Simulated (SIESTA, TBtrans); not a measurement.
# 21 atomic layers of ZnS(001), S-terminated, between Pt(100) leads (relaxed at zero bias, lead layers held): electron transport, part 3 of 3

A study of how the conductance of 21 atomic layers of ZnS(001), S-terminated, between Pt(100) leads (relaxed at zero bias, lead layers held) changes with the level of theory. The current runs along the third cell vector; the first and last atoms are layers of the leads.

SIESTA 5.4.2 and TBtrans 5.4.2; PBE, numerical atomic orbitals (DZP), PseudoDojo norm-conserving files converted to PSML; other levels are named step by step (the session's first sound run).

So far, conductance (G₀): step 5 (T(E) at 0 V, case PBE, DZP, periodic) 7.7e-5. Also open channels of the lead: step 5 4.06.

### 6. Self-consistent junction, 0 V, case basis SZP

This step: PBE, numerical atomic orbitals (SZP), PseudoDojo norm-conserving files converted to PSML; periodic run of the junction (SIESTA 5.4.2).

Changed here: basis SZP. A smaller basis is cheaper as a rule and a larger one more complete; the conductance shows what that is worth. The electrode was run again at this level first.

DEV.fdf reads:

```
SystemLabel DEV
NumberOfAtoms 47
NumberOfSpecies 3
%block ChemicalSpeciesLabel
  1 78 Pt
  2 16 S
  3 30 Zn
%endblock ChemicalSpeciesLabel
LatticeConstant 1.0 Ang
%block LatticeVectors
  3.970000 0.000000 0.000000
  0.000000 3.970000 0.000000
  0.000000 0.000000 53.336651
%endblock LatticeVectors
AtomicCoordinatesFormat Ang
%block AtomicCoordinatesAndAtomicSpecies
  0.000000 0.000000 0.992500 1
  1.985000 1.985000 0.992500 1
  1.985000 0.000000 2.977500 1
  0.000000 1.985000 2.977500 1
  0.000000 0.000000 4.962500 1
  1.985000 1.985000 4.962500 1
  1.985000 0.000000 6.947500 1
  0.000000 1.985000 6.947500 1
  0.000000 -0.000000 8.957845 1
  1.985000 1.985000 8.872301 1
  1.985000 -0.000000 10.832809 1
  0.000000 1.985000 11.045120 1
  0.000000 -0.000000 12.491001 2
  1.985000 0.000000 13.794962 3
  1.985000 1.985000 15.095497 2
  -0.000000 1.985000 16.409685 3
  0.000000 -0.000000 17.725499 2
  1.985000 -0.000000 19.050102 3
  1.985000 1.985000 20.374061 2
  -0.000000 1.985000 21.700218 3
  -0.000000 0.000000 23.025123 2
  1.985000 0.000000 24.350481 3
  1.985000 1.985000 25.675977 2
  0.000000 1.985000 27.001687 3
  -0.000000 -0.000000 28.327471 2
  1.985000 0.000000 29.652051 3
  1.985000 1.985000 30.977578 2
  0.000000 1.985000 32.300776 3
  -0.000000 0.000000 33.625961 2
  1.985000 -0.000000 34.941681 3
  1.985000 1.985000 36.255627 2
  0.000000 1.985000 37.555201 3
  -0.000000 0.000000 38.861781 2
  1.985000 0.000000 40.309001 1
  0.000000 1.985000 40.521000 1
  0.000000 0.000000 42.399735 1
  1.985000 1.985000 42.486738 1
  1.985000 -0.000000 44.422179 1
  0.000000 1.985000 44.412964 1
  0.000000 0.000000 46.389151 1
  1.985000 1.985000 46.389151 1
  1.985000 0.000000 48.374151 1
  0.000000 1.985000 48.374151 1
  0.000000 0.000000 50.359151 1
  1.985000 1.985000 50.359151 1
  1.985000 0.000000 52.344151 1
  0.000000 1.985000 52.344151 1
%endblock AtomicCoordinatesAndAtomicSpecies
XC.Functional GGA
XC.Authors PBE
PAO.BasisSize SZP
PAO.EnergyShift 0.01 Ry
PAO.SplitNorm 0.15
Mesh.Cutoff 300 Ry
ElectronicTemperature 300 K
Spin non-polarized
MaxSCFIterations 200
SCF.MustConverge true
SCF.DM.Tolerance 0.0001
SCF.H.Tolerance 0.001 eV
SCF.Mixer.Method Pulay
SCF.Mixer.Weight 0.05
SCF.Mixer.History 10
WriteMullikenPop 1
%block kgrid.MonkhorstPack
  6 0 0 0.0
  0 6 0 0.0
  0 0 2 0.0
%endblock kgrid.MonkhorstPack
%block TS.Elecs
  Left
  Right
%endblock TS.Elecs
%block TS.Elec.Left
  HS ELEC.TSHS
  DM-init bulk
  chemical-potential Left
  semi-inf-direction -A3
  electrode-position 1
  bulk true
  Eta 0.0001 eV
  Out-of-core true
  tbt.Out-of-core false
%endblock TS.Elec.Left
%block TS.Elec.Right
  HS ELEC.TSHS
  DM-init bulk
  chemical-potential Right
  semi-inf-direction +A3
  electrode-position end -1
  bulk true
  Eta 0.0001 eV
  Out-of-core true
  tbt.Out-of-core false
%endblock TS.Elec.Right
%block TS.ChemPots
  Left
  Right
%endblock TS.ChemPots
%block TS.ChemPot.Left
  mu V/2
  contour.eq
    begin
      C-Left
      T-Left
    end
%endblock TS.ChemPot.Left
%block TS.Contour.C-Left
  part circle
  from -150.0 eV + V/2 to -10 kT + V/2
  points 40
  method g-legendre
%endblock TS.Contour.C-Left
%block TS.Contour.T-Left
  part tail
  from prev to inf
  points 10
  method g-fermi
%endblock TS.Contour.T-Left
%block TS.ChemPot.Right
  mu -V/2
  contour.eq
    begin
      C-Right
      T-Right
    end
%endblock TS.ChemPot.Right
%block TS.Contour.C-Right
  part circle
  from -150.0 eV - V/2 to -10 kT - V/2
  points 40
  method g-legendre
%endblock TS.Contour.C-Right
%block TS.Contour.T-Right
  part tail
  from prev to inf
  points 10
  method g-fermi
%endblock TS.Contour.T-Right
TS.Elecs.Neglect.Principal true
TS.Contours.Eq.Pole 2.5 eV
%block TS.Contours.nEq
  neq
%endblock TS.Contours.nEq
%block TS.Contour.nEq.neq
  part line
  from -|V|/2 - 5 kT to |V|/2 + 5 kT
  delta 0.02 eV
  method mid-rule
%endblock TS.Contour.nEq.neq
Diag.ParallelOverK true
SaveElectrostaticPotential true
DM.UseSaveDM true
SolutionMethod diagon
TS.HS.Save true
```

Launch:

```
> OMP_NUM_THREADS=1 mpirun -n 4 siesta DEV.fdf > szp.scf0.out
```

What it wrote:

```text
[...]
initatomlists: Number of atoms, orbitals, and projectors:     47   567  1210
siesta: k-grid: Number of k-points = 46
Attempting to read DM from file... Failed...
InitMesh: MESH = 48 x 48 x 576 = 1327104
[...]
iscf     Eharris(eV)        E_KS(eV)     FreeEng(eV)     dDmax    Ef(eV) dHmax(eV)
[...]
scf:   52  -152524.909522  -152524.909523  -152525.070563  0.000014 -1.697474  0.003669
   scf:   53  -152524.909519  -152524.909521  -152525.070564  0.000035 -1.697577  0.001795
   scf:   54  -152524.909522  -152524.909522  -152525.070564  0.000024 -1.697500  0.002949
   scf:   55  -152524.909517  -152524.909519  -152525.070564  0.000026 -1.697567  0.000866
[...]
SCF Convergence by DM+H criterion
max |DM_out - DM_in|         :     0.0000263450
max |H_out - H_in|      (eV) :     0.0008657138
SCF cycle converged after 55 iterations
siesta:         Total = -152524.909519
siesta:         Fermi =      -1.697567
Job completed
```

It took 17 min on 4 MPI ranks of Intel Xeon Platinum 8259CL at 2.50GHz (Skylake/Cascade Lake), shared host; peak memory 1.4 GiB.

Numbers from this step:

```yaml
free_energy: -152525.0706 eV
fermi_energy: -1.698 eV
orbitals: 567
lead_step: -0.01176 eV
```

Counted from each run's Fermi level, the end layer's on-site energies lie 0.012 eV from those of the bulk electrode, a small step on average. The largest force on an atom between the electrode layers is 0.33 eV/Å.

### 7. Transmission at zero bias, case basis SZP

This step: PBE, numerical atomic orbitals (SZP), PseudoDojo norm-conserving files converted to PSML; Hamiltonian of the periodic cell between leads' self-energies (TBtrans 5.4.2).

TBT.fdf reads:

```
TS.Voltage 0 eV
TBT.HS DEV.TSHS
%block TBT.k
  8 0 0 0.0
  0 8 0 0.0
  0 0 1 0.0
%endblock TBT.k
%block TBT.Contour.line
  from -1.02 eV to 1.02 eV
  delta 0.04 eV
  method mid-rule
%endblock TBT.Contour.line
TBT.T.Bulk true
TBT.DOS.Gf true
TBT.T.Eig 3
TBT.Elecs.Eta 0.0001 eV
%include DEV.fdf
```

Launch:

```
> OMP_NUM_THREADS=1 mpirun -n 4 tbtrans TBT.fdf > szp.tbt0.out
```

What it wrote:

```text
[set-up: chosen lines alone; mixer, timer, moment and ruler lines and repeats of a warning are left out throughout]
                           *  WELCOME TO TBtrans  *
reinit: Reading from file TBT.fdf
reinit: System Label: DEV
tbt: Number of transport k-points = 34
tbt: Electronic temperature (reference)             =  300.0000 K
tbt: No applied bias
tbt:           >> Electrodes <<
tbt: >> Left
tbt:   Chemical shift                               =    0.000000 eV
tbt:   Electronic temperature                       =  300.000000 K
[...]
tbt:   Electronic temperature                       =  300.000000 K
tbt:   Electrode self-energy imaginary Eta          =  0.1000E-03 eV
ts:              >> TBtrans contour <<
 Left principal cell is perfect!
 Right principal cell is perfect!
Region (31): [A]-device
  [ 9 -- 39 ]
  [ 1 -- 8 ]
  [ 9 -- 14 ]
  [ 40 -- 47 ]
  [ 33 -- 39 ]
Region (7): [TRI] device region
tbt: [memory] sum of electrode and sparse: 8.065 MB
tbt: Estimated file size of DEV.TBT.nc: 3.798 MB
[...]
Currents (ensure entire Fermi function window):
Left -> Right, V [V] / I [A]:  0.00000     V /  0.00000     A
Left -> Right, V [V] / P [W]:  0.00000     V /  0.00000     W
```

The job ended after 93 s (4 MPI ranks; peak memory 0.22 GiB).

This step gave:

```
transmission at the Fermi level : 6.31e-9
conductance                     : 6.52e-9 G₀
conductance per area            : 3203668 S/m²
```

One spin. Transmission against energy, zero at the Fermi level:

energy (eV), transmission and a bar:
```
   -1.000    0.00000 ##############################
   -0.920    0.00000 ####################
   -0.880    0.00000 ################
   -0.800    0.00000 ##########
   -0.720    0.00000 #######
   -0.640    0.00000 ####
   -0.600    0.00000 ###
   -0.520    0.00000 ##
   -0.440    0.00000 #
   -0.360    0.00000 #
   -0.320    0.00000 #
   -0.240    0.00000 
   -0.160    0.00000 
   -0.120    0.00000 
   -0.040    0.00000 #
    0.000    0.00000 
    0.040    0.00000 
    0.120    0.00000 #
    0.160    0.00000 #
    0.240    0.00000 #
    0.320    0.00000 
    0.360    0.00000 #
    0.440    0.00000 #
    0.520    0.00000 #
    0.600    0.00000 ##
    0.640    0.00000 ##
    0.720    0.00000 ###
    0.800    0.00000 #####
    0.880    0.00000 ######
    0.920    0.00000 ########
    1.000    0.00000 ###########
```

The conductance is 6.5e-9 G0, 8.4e-5 times that of the case PBE, DZP, periodic. The largest eigenchannels at the Fermi level pass 5.9e-9 and 3.9e-10 (means over the transverse mesh). Per area that is a resistance of 3.1e5 Ω µm².

### 8. The ladder of levels

This step: transmission of one junction over levels of basis, functional and code, with cost (SIESTA post-processed).

The levels are set side by side. They share one geometry, unless a row names other leads, so they differ by the settings that each row names.

Times from shared hosts. Ladder, by row:

```csv
level,program,"T at E_F, sum over listed spins",conductance (G0),r.m.s. of T(E) from the first row,"core-minutes, all zero-bias steps"
"PBE, DZP, periodic",TBtrans,7.37e-5,7.72e-5,0,177.5
basis SZP,TBtrans,6.31e-9,6.52e-9,0.01306,74.98
```

1e-10 stands for smaller values and for energies where a level's lead has no channel. Table of transmission by energy, zero at the Fermi level:

```csv
energy (eV),"PBE, DZP, periodic",basis SZP
-1.000,1.5e-5,8.7e-8
-0.960,1.5e-5,7.2e-8
-0.880,1.4e-5,4.9e-8
-0.840,1.4e-5,4.1e-8
-0.800,1.4e-5,3.4e-8
-0.720,1.4e-5,2.5e-8
-0.680,1.4e-5,1.9e-8
-0.640,1.4e-5,1.6e-8
-0.560,1.4e-5,1.2e-8
-0.520,1.5e-5,1.1e-8
-0.440,1.7e-5,8.1e-9
-0.400,1.8e-5,8.1e-9
-0.360,1.9e-5,7.4e-9
-0.280,2.3e-5,7.0e-9
-0.240,2.6e-5,5.5e-9
-0.200,3.0e-5,7.3e-9
-0.120,4.1e-5,5.6e-9
-0.080,4.9e-5,6.0e-9
-0.040,6.0e-5,7.2e-9
0.000,7.4e-5,6.3e-9
0.040,8.9e-5,6.3e-9
0.080,1.2e-4,6.7e-9
0.120,1.7e-4,7.6e-9
0.200,3.6e-4,6.2e-9
0.240,5.9e-4,8.9e-9
0.280,0.00104,6.4e-9
0.360,0.00461,6.8e-9
0.400,0.0109,6.9e-9
0.440,0.0155,7.3e-9
0.520,0.00693,8.4e-9
0.560,0.00507,9.2e-9
0.640,0.00392,1.1e-8
0.680,0.00397,1.3e-8
0.720,0.00434,1.4e-8
0.800,0.00643,1.8e-8
0.840,0.00866,2.0e-8
0.880,0.0125,2.3e-8
0.960,0.0496,3.0e-8
1.000,0.0698,3.5e-8
```

### 9. Summary of results

| Quantity | Value |
| --- | --- |
| conductance, PBE, DZP, periodic | 7.7e-5 G₀ |
| conductance, basis SZP | 6.5e-9 G₀ |
| largest force component left on a free atom in the relaxation shown, at its settings | 0.0873 eV/Å |

The conductance is 7.7e-5 G0 by PBE, DZP, periodic and spans 6.5e-9 (basis SZP) to 7.7e-5 G0 (PBE, DZP, periodic) over the 2 levels of the ladder counted here; side tests aren't counted. So the choice decides the result. In the case PBE, DZP, periodic the junction passes 0.0018 % of what the lead's channels allow, which is tunnelling. Among rungs that give a conductance the cost spans 75 to 178 core-minutes on shared hosts, where costs within about 30 % count as alike and the number of cycles enters too; no other level comes within 10 % of the conductance by PBE, DZP, periodic. In the case basis SZP T(E) doesn't run one way near the Fermi level; it lies from 6.0e-9 to 7.2e-9 within 0.08 eV. The transverse mesh and the energy step were not refined, so the conductance is not shown to be converged. The barrier is strained to the lead's lattice, with one termination and registry; semilocal functionals give it too small a gap. Spin-orbit coupling is left out. Of the session's 8 records, 1 is not shown: repeated electrode runs and relaxations, cycles of the same form as earlier ones, some side tests of settings, or summaries that rest on unsound runs.

[Logs are printed without paths, hosts, clocks, repeated set-up lines and the standing remarks that a program may print on its own settings, such as how far it seeks lower states.]

[Hosts, paths, dates, database ids (printed as entryN), source tags and the programs' standing remarks are cut or masked in the printed files.]

[The hand estimate by Mott's formula is printed only where it lies within 25 % of the full integral.]
